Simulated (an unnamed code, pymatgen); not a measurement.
**What cell gives these lines?**

The list is the powder pattern of one crystalline phase, taken with Cu Kα (mean) X-rays, λ = 1.54184 Å. Its formula is TiNiCl6.

The pattern is calculated, not measured: kinematic powder X-ray diffraction, neutral independent atoms without anomalous dispersion, Lorentz-polarisation factor of an unpolarised beam without monochromator (pymatgen; no thermal factor). In this Laue class inequivalent planes fall at the same angle; a line is named by one strong member, which may differ between radiations. Listed are all lines between 0° and 50°.

```tsv
2θ (°)	I
16.637	0.7
18.179	1.8
20.588	89.9
28.320	26.4
30.207	0.1
33.023	0.6
33.639	5.5
34.680	100.0
35.482	0.5
36.837	9.8
41.882	15.7
43.380	0.3
45.359	0.2
45.833	59.2
47.273	1.3
48.352	12.9
48.925	5.4
```

Q: What are the crystal system, the lattice parameters and the possible space groups?

The lines index on hexagonal axes, where 1/d² = 4(h² + hk + k²)/(3a²) + l²/c². Least squares over the listed lines gives 4/(3a²) = 0.038080 and 1/c² = 0.003913 Å⁻².

| 2θ (°) | 1/d² obs | hkl | 1/d² calc |
| --- | --- | --- | --- |
| 16.637 | 0.03522 | 003 | 0.03522 |
| 18.179 | 0.04199 | 101 | 0.04199 |
| 20.588 | 0.05373 | 012 | 0.05373 |
| 28.320 | 0.10069 | 104 | 0.10069 |
| 30.207 | 0.11424 | 110 | 0.11424 |
| 33.023 | 0.13591 | 015 | 0.13591 |
| 33.639 | 0.14088 | 006 | 0.14088 |
| 34.680 | 0.14946 | 113 | 0.14946 |
| 35.482 | 0.15623 | 021 | 0.15623 |
| 36.837 | 0.16797 | 202 | 0.16797 |
| 41.882 | 0.21493 | 024 | 0.21493 |
| 43.380 | 0.22983 | 107 | 0.22983 |
| 45.359 | 0.25015 | 205 | 0.25015 |
| 45.833 | 0.25512 | 116 | 0.25512 |
| 47.273 | 0.27047 | 211 | 0.27047 |
| 48.352 | 0.28221 | 122 | 0.28221 |
| 48.925 | 0.28853 | 018 | 0.28853 |

Cell: a = 5.9173 Å, c = 15.9856 Å; volume 484.7 Å³.

All indices obey -h+k+l=3n, so the lattice is rhombohedrally centred (R). The space group sets no further condition on zones or rows. Absences alone leave R3, R-3, R32, R3m and R-3m; intensities must choose among them.

In the model, 3 formula units of TiNiCl6 fill the cell, 20.2 Å³ a site, density 3.28 g/cm³.

The pattern was computed from this structure, TiNiCl6, R-3 (no. 148):

```
site  atom       x       y       z
  3b    Ni     1/3     2/3     1/6
  3a    Ti       0       0       0
 18f    Cl  0.9988  0.6512  0.2502
```

A made-up structure: cell and coordinates come from a PBEsol relaxation of a made-up starting structure.

What the underlying runs cost (TiNiCl6), all on 4 threads of Arm Neoverse V2, shared host:

| program | run | level | atoms | k-mesh | cutoff | wall time |
| --- | --- | --- | --- | --- | --- | --- |
| pymatgen | X-ray powder pattern | – | – | – | – | 1.2 s |
| unnamed code | cell relaxation | PBEsol, spin-polarised | 8 | 5×5×5 | 420 eV | 53 s |

[Logs are printed without paths, hosts, clocks, repeated set-up lines and the standing remarks that a program may print on its own settings, such as how far it seeks lower states.]

[A formula made up here can match a known compound.]
